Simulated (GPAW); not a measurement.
# An Al chain with an O atom bridging one bond: converging a transmission, part 2 of 5

Wanted: a convergence study of zero-bias transport through an Al chain with an O atom bridging one bond, with run times.

GPAW 26.7.0; GPAW LCAO, PAW setups; Landauer transmission from Green's functions with principal layers (ASE), zero bias.

So far, conductance (G₀): step 2 (the reference run) 0.476; step 3 (smearing 0.01 eV) 0.561; step 4 (smearing 0.03 eV) 0.562; step 5 (smearing 0.2 eV) 0.366.

## Step 6: Smearing: width = 0.4

Contents of run.py:

```python
import json
import numpy as np
from ase import Atoms
from ase.transport.calculators import TransportCalculator
from gpaw import GPAW, FermiDirac
from gpaw.lcao.tools import get_lcao_hamiltonian
from scipy.linalg import eigh

# The junction with lead layers at both ends, along the third cell vector
device = Atoms(
    ['Al', 'Al', 'Al', 'Al', 'Al', 'Al', 'O', 'Al', 'Al', 'Al', 'Al', 'Al', 'Al'],
    positions=[
        [4.50000, 4.50000, 1.20000],
        [4.50000, 4.50000, 3.60000],
        [4.50000, 4.50000, 6.00000],
        [4.50000, 4.50000, 8.40000],
        [4.50000, 4.50000, 10.80000],
        [4.50000, 4.50000, 13.20000],
        [5.50847, 4.50000, 14.50000],
        [4.50000, 4.50000, 15.80000],
        [4.50000, 4.50000, 18.20000],
        [4.50000, 4.50000, 20.60000],
        [4.50000, 4.50000, 23.00000],
        [4.50000, 4.50000, 25.40000],
        [4.50000, 4.50000, 27.80000]],
    cell=[[9.0, 0.0, 0.0], [0.0, 9.0, 0.0], [0.0, 0.0, 29.0]],
    pbc=True)

# One principal layer of the lead: the first 4 atoms of the device
lead = Atoms(
    ['Al', 'Al', 'Al', 'Al'],
    positions=[
        [4.50000, 4.50000, 1.20000],
        [4.50000, 4.50000, 3.60000],
        [4.50000, 4.50000, 6.00000],
        [4.50000, 4.50000, 8.40000]],
    cell=[[9.0, 0.0, 0.0], [0.0, 9.0, 0.0], [0.0, 0.0, 9.6]],
    pbc=True)

settings = dict(mode='lcao', basis='dzp', xc='LDA', h=0.18,
                occupations=FermiDirac(0.4), maxiter=250,
                mixer=dict(beta=0.1, nmaxold=8, weight=100.0),
                convergence=dict(density=0.0001))
energies = np.arange(-3, 3 + 1e-9, 0.075)
eta = 0.0001
n1, n2 = 1, 1
# k and -k transmit alike, so half of the mesh across the current serves
mesh = [(i, j) for i in range(n1) for j in range(n2) if (i, j) <= (-i % n1, -j % n2)]
weights = np.array([1 if (i, j) == (-i % n1, -j % n2) else 2 for i, j in mesh]) / (n1 * n2)

# [... helper functions left out ...]
fermi_lead = ground_state(lead, (1, 1, 12), 'lead.txt')
fermi_device = ground_state(device, (1, 1, 3), 'device.txt')
# [... loop over the mesh left out, but for ...]
        # Shift the lead onto the potential of the device's first layer
        shift = ((H[:, 0, 0] - H0[:, 0, 0]) / S0[0, 0]).real.mean()
# [...]
kT = 8.617333e-5 * 77
bias = [0.1, 0.2, 0.5, 1.0, 1.5, 2.0]
# [... integrals and printing left out ...]
```

Command:

```bash
> OMP_NUM_THREADS=1 OPENBLAS_NUM_THREADS=2 python run.py
```

Log:

```text
basis functions: device 169, principal layer 52
Fermi level: lead -3.1935 eV, device -3.1326 eV; lead shifted by -0.0066 eV
largest coupling past the next layer 1.40e-15 eV, largest misfit of the first layer 0.017 eV
  E-E_F (eV)   T (one spin)  channels
    -3.000    1.3345e-01    1.0000
    -2.925    1.3346e-01    1.0000
    -2.850    1.3328e-01    1.0000
[...]
2.925    1.4538e+00    3.0000
     3.000    1.4813e+00    3.0000
conductance at 77 K: 0.30487 G0 a cell; thermopower 4.119 uV/K
current from the zero-bias T(E) at 0.1 V: 2.3731 uA
current from the zero-bias T(E) at 0.2 V: 4.7987 uA
current from the zero-bias T(E) at 0.5 V: 13.045 uA
current from the zero-bias T(E) at 1.0 V: 26.874 uA
current from the zero-bias T(E) at 1.5 V: 30.258 uA
current from the zero-bias T(E) at 2.0 V: 47.157 uA
```

Run time: 2.3 min. Hardware: 2 threads of Intel Xeon Platinum 8259CL at 2.50GHz (Skylake/Cascade Lake), shared host; peak memory 1.5 GiB.

One spin. Table of transmission, zone mean by energy, zero at the Fermi level:

```
energy (eV)  transmission, zone mean
    -3.0000                    0.133
    -2.7750                    0.133
    -2.4750                    0.129
    -2.2500                    0.121
    -2.0250                    0.109
    -1.7250                   0.0802
    -1.5000                   0.0420
    -1.2750                   1.5e-9
    -0.9750                  1.3e-10
    -0.7500                  1.0e-10
    -0.5250                  1.8e-10
    -0.3750                    0.959
    -0.2250                    0.564
     0.0000                    0.304
     0.2250                    0.204
     0.5250                    0.158
     0.7500                    0.227
     0.9750                     1.09
     1.2750                     1.12
     1.5000                     1.13
     1.7250                     1.15
     2.0250                     1.19
     2.2500                     1.24
     2.4750                     1.30
     2.7750                     1.40
     3.0000                     1.48
```

The conductance, 0.305 G₀, lies 36 % below that of the base run.

## Step 7: Convergence in the smearing

The runs and the base run on one axis.

This step: convergence of the conductance (GPAW 26.7.0).

The conductance by smearing:

```csv
smearing (eV),conductance (G₀)
0.010,0.561
0.030,0.562
0.100,0.476
0.200,0.366
0.400,0.305
```

## Step 8: Width of the vacuum box

The images of the wire across the vacuum must not overlap or polarise each other.

This step: GPAW LCAO, PAW setups; Landauer transmission from Green's functions with principal layers (ASE), zero bias (GPAW 26.7.0).

The cell differs from the one that the last finished run ended in (a 9.000 → 5.000 Å, b 9.000 → 5.000 Å).

Contents of run.py:

```python
import json
import numpy as np
from ase import Atoms
from ase.transport.calculators import TransportCalculator
from gpaw import GPAW, FermiDirac
from gpaw.lcao.tools import get_lcao_hamiltonian
from scipy.linalg import eigh

# The junction with lead layers at both ends, along the third cell vector
device = Atoms(
    ['Al', 'Al', 'Al', 'Al', 'Al', 'Al', 'O', 'Al', 'Al', 'Al', 'Al', 'Al', 'Al'],
    positions=[
        [2.50000, 2.50000, 1.20000],
        [2.50000, 2.50000, 3.60000],
        [2.50000, 2.50000, 6.00000],
        [2.50000, 2.50000, 8.40000],
        [2.50000, 2.50000, 10.80000],
        [2.50000, 2.50000, 13.20000],
        [3.50847, 2.50000, 14.50000],
        [2.50000, 2.50000, 15.80000],
        [2.50000, 2.50000, 18.20000],
        [2.50000, 2.50000, 20.60000],
        [2.50000, 2.50000, 23.00000],
        [2.50000, 2.50000, 25.40000],
        [2.50000, 2.50000, 27.80000]],
    cell=[[5.0, 0.0, 0.0], [0.0, 5.0, 0.0], [0.0, 0.0, 29.0]],
    pbc=True)

# One principal layer of the lead: the first 4 atoms of the device
lead = Atoms(
    ['Al', 'Al', 'Al', 'Al'],
    positions=[
        [2.50000, 2.50000, 1.20000],
        [2.50000, 2.50000, 3.60000],
        [2.50000, 2.50000, 6.00000],
        [2.50000, 2.50000, 8.40000]],
    cell=[[5.0, 0.0, 0.0], [0.0, 5.0, 0.0], [0.0, 0.0, 9.6]],
    pbc=True)

settings = dict(mode='lcao', basis='dzp', xc='LDA', h=0.18,
                occupations=FermiDirac(0.1), maxiter=250,
                mixer=dict(beta=0.1, nmaxold=8, weight=100.0),
                convergence=dict(density=0.0001))
energies = np.arange(-3, 3 + 1e-9, 0.075)
eta = 0.0001
n1, n2 = 1, 1
# k and -k transmit alike, so half of the mesh across the current serves
mesh = [(i, j) for i in range(n1) for j in range(n2) if (i, j) <= (-i % n1, -j % n2)]
weights = np.array([1 if (i, j) == (-i % n1, -j % n2) else 2 for i, j in mesh]) / (n1 * n2)

# [... helper functions left out ...]
fermi_lead = ground_state(lead, (1, 1, 12), 'lead.txt')
fermi_device = ground_state(device, (1, 1, 3), 'device.txt')
# [... loop over the mesh left out, but for ...]
        # Shift the lead onto the potential of the device's first layer
        shift = ((H[:, 0, 0] - H0[:, 0, 0]) / S0[0, 0]).real.mean()
# [...]
kT = 8.617333e-5 * 77
bias = [0.1, 0.2, 0.5, 1.0, 1.5, 2.0]
# [... integrals and printing left out ...]
```

Log:

```text
basis functions: device 169, principal layer 52
Fermi level: lead -0.1798 eV, device -0.1487 eV; lead shifted by -0.0039 eV
largest coupling past the next layer 1.20e-15 eV, largest misfit of the first layer 0.096 eV
  E-E_F (eV)   T (one spin)  channels
    -3.000    1.6311e-01    1.0000
    -2.925    1.5996e-01    1.0000
    -2.850    1.5589e-01    1.0000
    -2.775    1.5076e-01    1.0000
    -2.700    1.4441e-01    1.0000
    -2.625    1.3670e-01    1.0000
    -2.550    1.2744e-01    1.0000
    -2.475    1.1644e-01    1.0000
    -2.400    1.0348e-01    1.0000
    -2.325    8.8254e-02    1.0000
    -2.250    7.0435e-02    1.0000
    -2.175    4.9585e-02    1.0000
    -2.100    2.5153e-02    1.0000
    -2.025    5.0112e-08    0.0000
    -1.950    1.0667e-09    0.0000
    -1.875    3.0729e-10    0.0000
[...]
2.475    1.1885e+00    3.0000
     2.550    1.1964e+00    3.0000
     2.625    1.2050e+00    3.0000
     2.700    1.2144e+00    3.0000
     2.775    1.2246e+00    3.0000
     2.850    1.2358e+00    3.0000
     2.925    1.2478e+00    3.0000
     3.000    1.2607e+00    3.0000
conductance at 77 K: 0.78296 G0 a cell; thermopower -18.94 uV/K
current from the zero-bias T(E) at 0.1 V: 5.4808 uA
current from the zero-bias T(E) at 0.2 V: 10.094 uA
current from the zero-bias T(E) at 0.5 V: 23.113 uA
current from the zero-bias T(E) at 1.0 V: 44.439 uA
current from the zero-bias T(E) at 1.5 V: 65.84 uA
current from the zero-bias T(E) at 2.0 V: 87.364 uA
```

Elapsed: 4 min, on 2 threads; peak memory 0.78 GiB.

This step gave:

- conductance: 0.7830 G₀
- largest coupling past the next principal layer: 1.20e-15 eV
- largest misfit of the first principal layer: 0.09569 eV
- shift that aligns the lead: -0.003852 eV
- transmission at the Fermi level (one spin): 0.8410
- open channels of the lead at the Fermi level (one spin): 3

One spin. Transmission, zone mean against energy, zero at the Fermi level:

```
energy (eV)  transmission, zone mean
      -3.00                    0.163
      -2.85                    0.156
      -2.70                    0.144
      -2.55                    0.127
      -2.33                   0.0883
      -2.17                   0.0496
      -2.02                   5.0e-8
      -1.88                  3.1e-10
      -1.73                  1.1e-10
      -1.57                  7.6e-11
      -1.35                  5.3e-11
      -1.20                  3.8e-11
      -1.05                  1.8e-11
      -0.90                  1.9e-10
      -0.75                  8.7e-10
      -0.60                  3.3e-10
      -0.38                   2.4e-9
      -0.23                   0.0353
      -0.07                    0.186
       0.00                    0.841
       0.07                    0.997
       0.23                     1.08
       0.38                     1.10
       0.60                     1.10
       0.75                     1.11
       0.90                     1.11
       1.05                     1.12
       1.20                     1.12
       1.35                     1.12
       1.57                     1.13
       1.73                     1.14
       1.88                     1.14
       2.02                     1.15
       2.17                     1.16
       2.33                     1.17
       2.55                     1.20
       2.70                     1.21
       2.85                     1.24
       3.00                     1.26
```

Crossings of the lead's bands, unfolded to its shortest repeat. The open channels, zone mean by energy, zero at the Fermi level:

| energy (eV) | open channels, zone mean |
| --- | --- |
| -3.00 | 1 |
| -2.77 | 1 |
| -2.55 | 1 |
| -2.40 | 1 |
| -2.17 | 1 |
| -1.95 | 0 |
| -1.73 | 0 |
| -1.57 | 0 |
| -1.35 | 0 |
| -1.12 | 0 |
| -0.90 | 0 |
| -0.75 | 0 |
| -0.53 | 0 |
| -0.30 | 2 |
| -0.07 | 2 |
| 0.00 | 3 |
| 0.07 | 3 |
| 0.30 | 3 |
| 0.53 | 3 |
| 0.75 | 3 |
| 0.90 | 3 |
| 1.12 | 3 |
| 1.35 | 3 |
| 1.57 | 3 |
| 1.73 | 3 |
| 1.95 | 3 |
| 2.17 | 3 |
| 2.40 | 3 |
| 2.55 | 3 |
| 2.77 | 3 |
| 3.00 | 3 |

Not self-consistent under bias; the bias window is split evenly. Table of current through one cell, from the zero-bias transmission by bias:

```csv
bias (V),"current through one cell, from the zero-bias transmission (μA)"
0.100,5.48
0.200,10.1
0.500,23.1
1.000,44.4
1.500,65.8
2.000,87.4
```

The conductance, 0.783 G₀, lies 64 % above that of the base run.

## Step 9: Varying the width of the vacuum box, box 6 Å

The cell differs from the one that the last finished run ended in (a 5.000 → 6.000 Å, b 5.000 → 6.000 Å).

Changes to run.py since step 8:

```diff
@@ -12,16 +12,16 @@
     positions=[
-        [2.50000, 2.50000, 1.20000],
-        [2.50000, 2.50000, 3.60000],
-        [2.50000, 2.50000, 6.00000],
-        [2.50000, 2.50000, 8.40000],
-        [2.50000, 2.50000, 10.80000],
-        [2.50000, 2.50000, 13.20000],
-        [3.50847, 2.50000, 14.50000],
-        [2.50000, 2.50000, 15.80000],
-        [2.50000, 2.50000, 18.20000],
-        [2.50000, 2.50000, 20.60000],
-        [2.50000, 2.50000, 23.00000],
-        [2.50000, 2.50000, 25.40000],
-        [2.50000, 2.50000, 27.80000]],
-    cell=[[5.0, 0.0, 0.0], [0.0, 5.0, 0.0], [0.0, 0.0, 29.0]],
+        [3.00000, 3.00000, 1.20000],
+        [3.00000, 3.00000, 3.60000],
+        [3.00000, 3.00000, 6.00000],
+        [3.00000, 3.00000, 8.40000],
+        [3.00000, 3.00000, 10.80000],
+        [3.00000, 3.00000, 13.20000],
+        [4.00847, 3.00000, 14.50000],
+        [3.00000, 3.00000, 15.80000],
+        [3.00000, 3.00000, 18.20000],
+        [3.00000, 3.00000, 20.60000],
+        [3.00000, 3.00000, 23.00000],
+        [3.00000, 3.00000, 25.40000],
+        [3.00000, 3.00000, 27.80000]],
+    cell=[[6.0, 0.0, 0.0], [0.0, 6.0, 0.0], [0.0, 0.0, 29.0]],
     pbc=True)
@@ -32,7 +32,7 @@
     positions=[
-        [2.50000, 2.50000, 1.20000],
-        [2.50000, 2.50000, 3.60000],
-        [2.50000, 2.50000, 6.00000],
-        [2.50000, 2.50000, 8.40000]],
-    cell=[[5.0, 0.0, 0.0], [0.0, 5.0, 0.0], [0.0, 0.0, 9.6]],
+        [3.00000, 3.00000, 1.20000],
+        [3.00000, 3.00000, 3.60000],
+        [3.00000, 3.00000, 6.00000],
+        [3.00000, 3.00000, 8.40000]],
+    cell=[[6.0, 0.0, 0.0], [0.0, 6.0, 0.0], [0.0, 0.0, 9.6]],
     pbc=True)
```

Log:

```text
basis functions: device 169, principal layer 52
Fermi level: lead -1.6044 eV, device -1.5528 eV; lead shifted by 0.0140 eV
largest coupling past the next layer 1.40e-15 eV, largest misfit of the first layer 0.083 eV
  E-E_F (eV)   T (one spin)  [channel counts left out]
    -3.000    1.2696e-01
    -2.925    1.2711e-01
    -2.850    1.2716e-01
    -2.775    1.2704e-01
    -2.700    1.2667e-01
    -2.625    1.2597e-01
    -2.550    1.2487e-01
    -2.475    1.2326e-01
    -2.400    1.2105e-01
    -2.325    1.1815e-01
    -2.250    1.1444e-01
    -2.175    1.0982e-01
    -2.100    1.0420e-01
    -2.025    9.7443e-02
    -1.950    8.9431e-02
    -1.875    8.0011e-02
[...]
2.475    1.1983e+00
     2.550    1.2128e+00
     2.625    1.2284e+00
     2.700    1.2453e+00
     2.775    1.2633e+00
     2.850    1.2826e+00
     2.925    1.3031e+00
     3.000    1.3247e+00
conductance at 77 K: 0.23653 G0 a cell; thermopower 3.355 uV/K
current from the zero-bias T(E) at 0.1 V: 1.8159 uA
current from the zero-bias T(E) at 0.2 V: 3.5799 uA
current from the zero-bias T(E) at 0.5 V: 8.3192 uA
current from the zero-bias T(E) at 1.0 V: 12.488 uA
current from the zero-bias T(E) at 1.5 V: 23.34 uA
current from the zero-bias T(E) at 2.0 V: 44.114 uA
```

The job ended after 3 min (2 threads; peak memory 0.83 GiB).

This step gave:

* conductance: 0.2365 G₀
* thermopower: 3.355 μV/K
* largest coupling past the next principal layer: 1.40e-15 eV
* largest misfit of the first principal layer: 0.08296 eV
* shift that aligns the lead: 0.01397 eV
* transmission at the Fermi level (one spin): 0.2378

One spin. Table of transmission, zone mean by energy, zero at the Fermi level:

| energy (eV) | transmission, zone mean |
| --- | --- |
| -3.00 | 0.127 |
| -2.85 | 0.127 |
| -2.70 | 0.127 |
| -2.55 | 0.125 |
| -2.33 | 0.118 |
| -2.17 | 0.110 |
| -2.02 | 0.0974 |
| -1.88 | 0.0800 |
| -1.73 | 0.0562 |
| -1.57 | 0.0238 |
| -1.35 | 3.7e-10 |
| -1.20 | 1.6e-10 |
| -1.05 | 1.2e-10 |
| -0.90 | 1.0e-10 |
| -0.75 | 7.8e-11 |
| -0.60 | 3.0e-11 |
| -0.38 | 0.168 |
| -0.30 | 0.290 |
| -0.23 | 0.261 |
| -0.07 | 0.260 |
| 0.00 | 0.238 |
| 0.07 | 0.199 |
| 0.23 | 0.123 |
| 0.38 | 0.0849 |
| 0.60 | 0.438 |
| 0.75 | 1.03 |
| 0.90 | 1.08 |
| 1.05 | 1.10 |
| 1.20 | 1.10 |
| 1.35 | 1.10 |
| 1.57 | 1.11 |
| 1.73 | 1.11 |
| 1.88 | 1.12 |
| 2.02 | 1.14 |
| 2.17 | 1.15 |
| 2.33 | 1.17 |
| 2.55 | 1.21 |
| 2.70 | 1.25 |
| 2.85 | 1.28 |
| 3.00 | 1.32 |

Not self-consistent under bias; the bias window is split evenly. Current through one cell, from the zero-bias transmission against bias:

```csv
bias (V),"current through one cell, from the zero-bias transmission (μA)"
0.100,1.82
0.200,3.58
0.500,8.32
1.000,12.5
1.500,23.3
2.000,44.1
```

The conductance, 0.237 G₀, lies 50 % below that of the base run.

## Step 10: Width of the vacuum box, box 7.5 × 7.5 Å

The cell differs from the one that the last finished run ended in (a 6.000 → 7.500 Å, b 6.000 → 7.500 Å).

Changes to run.py since step 9:

```diff
@@ -12,16 +12,16 @@
     positions=[
-        [3.00000, 3.00000, 1.20000],
-        [3.00000, 3.00000, 3.60000],
-        [3.00000, 3.00000, 6.00000],
-        [3.00000, 3.00000, 8.40000],
-        [3.00000, 3.00000, 10.80000],
-        [3.00000, 3.00000, 13.20000],
-        [4.00847, 3.00000, 14.50000],
-        [3.00000, 3.00000, 15.80000],
-        [3.00000, 3.00000, 18.20000],
-        [3.00000, 3.00000, 20.60000],
-        [3.00000, 3.00000, 23.00000],
-        [3.00000, 3.00000, 25.40000],
-        [3.00000, 3.00000, 27.80000]],
-    cell=[[6.0, 0.0, 0.0], [0.0, 6.0, 0.0], [0.0, 0.0, 29.0]],
+        [3.75000, 3.75000, 1.20000],
+        [3.75000, 3.75000, 3.60000],
+        [3.75000, 3.75000, 6.00000],
+        [3.75000, 3.75000, 8.40000],
+        [3.75000, 3.75000, 10.80000],
+        [3.75000, 3.75000, 13.20000],
+        [4.75847, 3.75000, 14.50000],
+        [3.75000, 3.75000, 15.80000],
+        [3.75000, 3.75000, 18.20000],
+        [3.75000, 3.75000, 20.60000],
+        [3.75000, 3.75000, 23.00000],
+        [3.75000, 3.75000, 25.40000],
+        [3.75000, 3.75000, 27.80000]],
+    cell=[[7.5, 0.0, 0.0], [0.0, 7.5, 0.0], [0.0, 0.0, 29.0]],
     pbc=True)
@@ -32,7 +32,7 @@
     positions=[
-        [3.00000, 3.00000, 1.20000],
-        [3.00000, 3.00000, 3.60000],
-        [3.00000, 3.00000, 6.00000],
-        [3.00000, 3.00000, 8.40000]],
-    cell=[[6.0, 0.0, 0.0], [0.0, 6.0, 0.0], [0.0, 0.0, 9.6]],
+        [3.75000, 3.75000, 1.20000],
+        [3.75000, 3.75000, 3.60000],
+        [3.75000, 3.75000, 6.00000],
+        [3.75000, 3.75000, 8.40000]],
+    cell=[[7.5, 0.0, 0.0], [0.0, 7.5, 0.0], [0.0, 0.0, 9.6]],
     pbc=True)
```

Log:

```text
basis functions: device 169, principal layer 52
Fermi level: lead -2.7126 eV, device -2.6370 eV; lead shifted by 0.0083 eV
largest coupling past the next layer 1.60e-15 eV, largest misfit of the first layer 0.077 eV
  E-E_F (eV)   T (one spin)  channels
    -3.000    1.1670e-01    1.0000
    -2.925    1.1700e-01    1.0000
    -2.850    1.1728e-01    1.0000
[...]
2.925    1.3974e+00    3.0000
     3.000    1.4231e+00    3.0000
conductance at 77 K: 0.44517 G0 a cell; thermopower 4.34 uV/K
current from the zero-bias T(E) at 0.1 V: 3.4385 uA
current from the zero-bias T(E) at 0.2 V: 6.8635 uA
current from the zero-bias T(E) at 0.5 V: 17.578 uA
current from the zero-bias T(E) at 1.0 V: 28.627 uA
current from the zero-bias T(E) at 1.5 V: 30.865 uA
current from the zero-bias T(E) at 2.0 V: 45.728 uA
```

Run time: 2 min. Hardware: 2 threads; peak memory 1 GiB.

One spin. Table of transmission, zone mean by energy, zero at the Fermi level:

```
energy (eV)  transmission, zone mean
      -3.00                    0.117
      -2.85                    0.117
      -2.70                    0.118
      -2.55                    0.117
      -2.33                    0.115
      -2.17                    0.111
      -2.02                    0.104
      -1.88                   0.0931
      -1.73                   0.0781
      -1.57                   0.0578
      -1.35                   0.0130
      -1.20                  5.8e-10
      -1.05                  1.5e-10
      -0.90                  1.1e-10
      -0.75                  9.2e-11
      -0.60                  7.8e-11
      -0.38                    0.609
      -0.30                    0.983
      -0.23                    0.742
      -0.07                    0.519
       0.00                    0.446
       0.07                    0.367
       0.23                    0.224
       0.38                    0.143
       0.60                    0.107
       0.75                    0.139
       0.90                     1.01
       1.05                     1.09
       1.20                     1.10
       1.35                     1.10
       1.57                     1.11
       1.73                     1.12
       1.88                     1.14
       2.02                     1.16
       2.17                     1.19
       2.33                     1.22
       2.55                     1.28
       2.70                     1.32
       2.85                     1.37
       3.00                     1.42
```

The conductance, 0.445 G₀, lies 6.5 % below that of the base run.

[end of part 2 of 5]

[Logs are printed without paths, hosts, clocks, repeated set-up lines and the standing remarks that a program may print on its own settings, such as how far it seeks lower states.]

[Hosts, paths, dates, database ids (printed as entryN), source tags and the programs' standing remarks are cut or masked in the printed files.]
